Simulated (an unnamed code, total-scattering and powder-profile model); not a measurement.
**What does this PDF say?**

The sample is crystalline TiCr3. Simulated PDF in the usual small-box form: Gaussian pair peaks weighted by bi bj/⟨b⟩² (atomic numbers for X-rays), the baseline −4πρ₀r, resolution damping and a Fourier cut at Qmax. Settings: neutron weights, Uiso Cr 0.0084, Ti 0.0089 Å², Qmax 35 Å⁻¹, Qdamp 0.006 Å⁻¹, Qbroad 0.02 Å⁻¹, δ₂ 2.5 Å², r up to 20.0 Å.

```csv
r (Å),G (Å⁻²)
0.90,-0.90
1.10,-1.09
1.20,-1.19
1.40,-1.39
1.50,-1.49
1.70,-1.69
1.80,-1.79
2.00,-1.99
2.20,-1.92
2.30,0.21
2.50,4.39
2.60,-6.64
2.80,-6.05
3.00,8.90
3.10,4.70
3.30,-3.02
3.40,-3.37
3.60,-3.57
3.70,-3.63
3.90,-4.31
4.10,-2.33
4.20,2.90
4.40,-0.71
4.50,-2.81
4.70,8.19
4.80,18.16
5.00,9.57
5.20,-0.35
5.30,-2.60
5.50,-4.87
5.60,-4.35
5.80,-2.98
6.00,-3.80
6.10,-3.77
6.30,5.12
6.40,8.59
6.60,-0.99
6.70,-4.04
6.90,-4.88
7.10,1.45
7.20,-0.07
7.40,-8.03
7.50,-4.62
7.70,6.09
7.90,-3.92
8.00,-6.33
8.20,-4.35
8.30,-2.98
8.50,5.24
8.60,15.44
8.80,18.37
9.00,-3.68
9.10,-5.28
9.30,-3.35
9.40,-4.86
9.60,-3.26
9.70,1.59
9.90,-0.04
10.10,-1.40
10.20,-0.69
10.40,-1.60
10.50,-1.01
10.70,-6.48
10.90,-3.97
11.00,2.87
11.20,11.10
11.30,4.17
11.50,-8.74
11.60,-7.75
11.80,-2.73
```

**Question.** Assign the peaks at low r and give the coordination.

| maximum (Å) | G (Å⁻²) | heaviest pairs near it |
| --- | --- | --- |
| 2.44 | 6.8 | Cr–Cr 2.473 to 2.542 Å, 5.3 per Cr on average; Cr–Ti 2.535 Å, 1.3 per Cr on average (negative weight) |
| 3.00 | 8.9 | Cr–Cr 2.929 to 3.001 Å, 4.7 per Cr on average; Ti–Ti 2.929 Å, 2 per Ti on average |
| 4.25 | 3.8 | Cr–Cr 4.139 to 4.194 Å, 7.3 per Cr on average; Cr–Ti 4.167 Å, 0.7 per Cr on average (negative weight) |

Weights bi bj/⟨b⟩² an atom pair: Cr–Cr 3.79, Cr–Ti -3.59, Ti–Ti 3.39.

Pairs of Ti with the other elements have negative weight and lower G where they fall. Further pairs under 3.3 Å, not among the heaviest above: Cr–Ti 2.621 Å, 1.3 per Cr; Cr–Ti 2.873 Å, 1.3 per Cr.

Below the shortest distance G follows −4πρ₀r with ρ₀ = 0.0792 Å⁻³, a slope of -0.995 Å⁻³. The cut at Qmax adds ripples of period 2π/Qmax = 0.18 Å.

The structure:

Space group Immm (no. 71), a = 2.9294 Å, b = 4.1388 Å, c = 8.3334 Å.

| site | atom | x | y | z |
| --- | --- | --- | --- | --- |
| 2b | Cr | 1/2 | 0 | 0 |
| 4i | Cr | 1/2 | 1/2 | 0.7392 |
| 2d | Ti | 0 | 1/2 | 0 |

A made-up structure: cell and coordinates come from a PBE relaxation of a made-up starting structure.

Run time: 1.9 min on 4 threads of AMD EPYC 7R13 (Zen 3), shared host (unnamed code, cell relaxation, PBE, spin-polarised, TiCr3, 4 atoms, k-mesh 11×11×11, cutoff 420 eV).

[Logs are printed without paths, hosts, clocks, repeated set-up lines and the standing remarks that a program may print on its own settings, such as how far it seeks lower states.]

[A formula made up here can match a known compound.]
